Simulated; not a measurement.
# Simulated STM of Cr monolayer on Mg(0001), started antiferromagnetic, part 2 of 2

Wanted: filled- and empty-state images of Cr monolayer on Mg(0001), started antiferromagnetic.

Plane-wave DFT, PBE, built-in PAW (the session's first sound run).

So far, work function, upper face (eV): step 2 (relaxing the slab) 4.09.

## 3. Images and spectra (continued)

Band density in the ca plane at fractional y = 0.000, with atoms of Mg and Cr within 0.2 Å of it.

Ten steps, logarithmic in the rise over the least value, from '0' (0.00 Å⁻³) to '9' (0.56 Å⁻³), each cell a mean:
```
22333332222121233322222479864321000000000000
22233322222112222222222246543211000000000000
22222222222222222222222223332211000000000000
22222222222222222222222222332210000000000000
22222222222222222222222222332210000000000000
22222222222222222222222223333211000000000000
22233322222112222222222346643211000000000000
22333332222121223222222479864321000000000000
22333332221232233322222589964321000000000000
22233332222111223222222367754211000000000000
22222222222222222222222234433211000000000000
22222222222222222222222223332210000000000000
22222222222222222222222222332210000000000000
22222222222222222222222223332210000000000000
22222222222222222222222234443211000000000000
22233332222111223222222368754311000000000000
22333332221232223322222589974321000000000000
```
Columns run along c (16.0 Å, from fractional 0.35 to 0.93 of the cell), rows up along a (6.4 Å). Atoms in or near the plane, at fractional coordinates: Mg at (0.50, 0.00), Mg at (0.50, 0.50), Cr at (0.68, 0.00), Cr at (0.68, 0.50).

By hand: a state at energy E under a flat barrier decays with κ = 0.512 √(barrier in eV) Å⁻¹. For the window at +0.2 V the mean barrier is 4.10 − (+0.10) = 4.00 eV, so κ = 1.02 Å⁻¹ for states at the zone centre; the fit gives 1.04 Å⁻¹. The two agree.

Over the biases and setpoints the corrugation runs from 0.018 to 0.044 Å.

## 4. A changed input

A run with a changed input: it repeats the earlier run that gave the images with kpoints.mp_grid.grid from [12, 24, 1] to [3, 6, 1]; its output block differs too.

input.yaml

```yaml
crystal:
  lattice:
    - [6.42, 0.0, 0.0]
    - [1.605, 2.7799415461, 0.0]
    - [0.0, 0.0, 27.4038968511]
  atoms:
    - { symbol: Mg, position: [0.0, 0.0, 0.3101748648] }
    - { symbol: Mg, position: [0.5, 0.0, 0.3101748648] }
    - { symbol: Mg, position: [0.33333333, 0.66666667, 0.4052898046] }
    - { symbol: Mg, position: [0.83333333, 0.66666667, 0.4052898046] }
    - { symbol: Mg, position: [-0.00024797, 0.00024797, 0.5020047866] }
    - { symbol: Mg, position: [0.4997520832, 0.0002479168, 0.5020047686] }
    - { symbol: Mg, position: [0.3326767221, 0.6673232779, 0.597571804] }
    - { symbol: Mg, position: [0.8326769168, 0.6673230832, 0.5975718513] }
    - { symbol: Cr, position: [0.0048439948, -0.0048439948, 0.6813814406], spin: 3.0 }
    - { symbol: Cr, position: [0.5048442151, -0.0048442151, 0.6813813747], spin: -3.0 }
magnetization:
  spin_polarized: true
kpoints:
  mp_grid: { grid: [3, 6, 1] }
hamiltonian:
  xc: pbe
scf:
  occupations: { method: fermi_dirac, width: 0.05 }
  convergence: { dr2_threshold: 1.0e-09 }
  n_extra_bands: 22
efield:
  axis: 3
  dipole_correction: true
  ramp_position: 0.97
  ramp_width: 0.06
output:
  band_densities: [{ e_range: [-0.7, 0] }, { e_range: [0, 0.7] }]
  write_potential: true
  write_density: true
  volumetric_format: npy
```

Command:

```sh
$ dft run input.yaml --threads 4 --pin off --max-ram 6144MiB --backend cpu --events-out ev --progress --plain --runs-dir out
```

It took 16 s on 4 threads of Intel Xeon Platinum 8488C (Sapphire Rapids), shared host; peak memory 1.5 GiB.

```tsv
quantity	this run	earlier run	difference
work function, upper face (eV)	4.155	4.096	0.059
work function, lower face (eV)	3.814	3.740	0.074
dipole along the normal (e·Å)	-0.03359	-0.03513	0.0015
decay constant at -0.7 V (Å⁻¹)	1.075	1.048	0.026
corrugation at -0.7 V, setpoint from 3.5 Å (Å)	0.03844	0.02921	0.0092
corrugation at -0.7 V, setpoint from 3.5 Å, polarised tip (Å)	0.2516	0.1826	0.069
decay constant at +0.7 V (Å⁻¹)	1.036	1.030	0.0061
corrugation at +0.7 V, setpoint from 3.5 Å (Å)	0.04319	0.03947	0.0037
```

What moves beyond 0.01 in its unit (for the dipole 0.5 % and 5e-5 e·Å, for corrugations under 0.1 Å a tenth of their size): dipole along the normal (+0.00154 e·Å), work function, lower face (+0.0742 eV), corrugation at -0.7 V, setpoint from 3.5 Å, polarised tip (+0.069 Å), work function, upper face (+0.0585 eV) and corrugation at -0.7 V, setpoint from 3.5 Å (+0.00924 Å), among others.

The change shows in the results, which are not taken further.

## 5. The same run with other settings

An input spoilt on purpose, to show how the run answers: it repeats the earlier run that gave the images with efield.axis from 3 to 2, and scf.max_iter set to 50; its output block differs too.

input.yaml, as its differences from that of step 4:

```diff
@@ -19,3 +19,3 @@
 kpoints:
-  mp_grid: { grid: [3, 6, 1] }
+  mp_grid: { grid: [12, 24, 1] }
 hamiltonian:
@@ -26,4 +26,5 @@
   n_extra_bands: 22
+  max_iter: 50
 efield:
-  axis: 3
+  axis: 2
   dipole_correction: true
```

Wall time 1.4 s (4 threads); peak memory 3.7 GiB.

The program refused the input before any cycle.

The program's message: “Error: efield: ion 0 (Mg) at fractional coordinate 0.0000 along the field axis lies inside the sawtooth ramp with 2 of the planes that the density is read on at each end, [0.8867, 0.1133] — the ramp m …”

The fault put into the input: the field along an axis without vacuum.

## 6. Summary of results

| Property | Result |
| --- | --- |
| work function | 4.10 eV |
| filled states, sample bias -0.2 V, setpoint the mean density at 3.5 Å | corrugation 0.039 Å, highest over Cr |
| filled states, sample bias -0.7 V, setpoint the mean density at 3.5 Å | corrugation 0.029 Å, highest over Cr |
| filled states, sample bias -1.5 V, setpoint the mean density at 3.5 Å | corrugation 0.018 Å, highest over Cr |
| empty states, sample bias +0.2 V, setpoint the mean density at 3.5 Å | corrugation 0.044 Å, highest over Cr |
| empty states, sample bias +0.7 V, setpoint the mean density at 3.5 Å | corrugation 0.039 Å, highest over Cr |
| empty states, sample bias +1.5 V, setpoint the mean density at 3.5 Å | corrugation 0.031 Å, highest over Cr |

What this shows: The bright spots lie over Cr in the filled states and over Cr in the empty states, with corrugations from 0.018 to 0.044 Å. Between 3 and 5 Å the density falls as exp(−2κz) with κ from 0.92 to 1.10 Å⁻¹, so the current drops by a factor of 6.3 to 9.1 per ångström. A spin-polarised tip changes the corrugation; over all biases run the largest change is from 0.039 to 0.22 Å. Atoms of opposite moment, alike to a plain tip, then look different. The Tersoff-Hamann model takes an s-wave tip and leaves out forces between tip and sample. The in-plane cell was held at the value typed in, not relaxed. The magnetic order is the one reached from the typed start; other orders were not compared.

[Logs are printed without paths, hosts, clocks, repeated set-up lines and the standing remarks that a program may print on its own settings, such as how far it seeks lower states.]

[Hosts, paths, dates, database ids (printed as entryN), source tags and the programs' standing remarks are cut or masked in the printed files.]
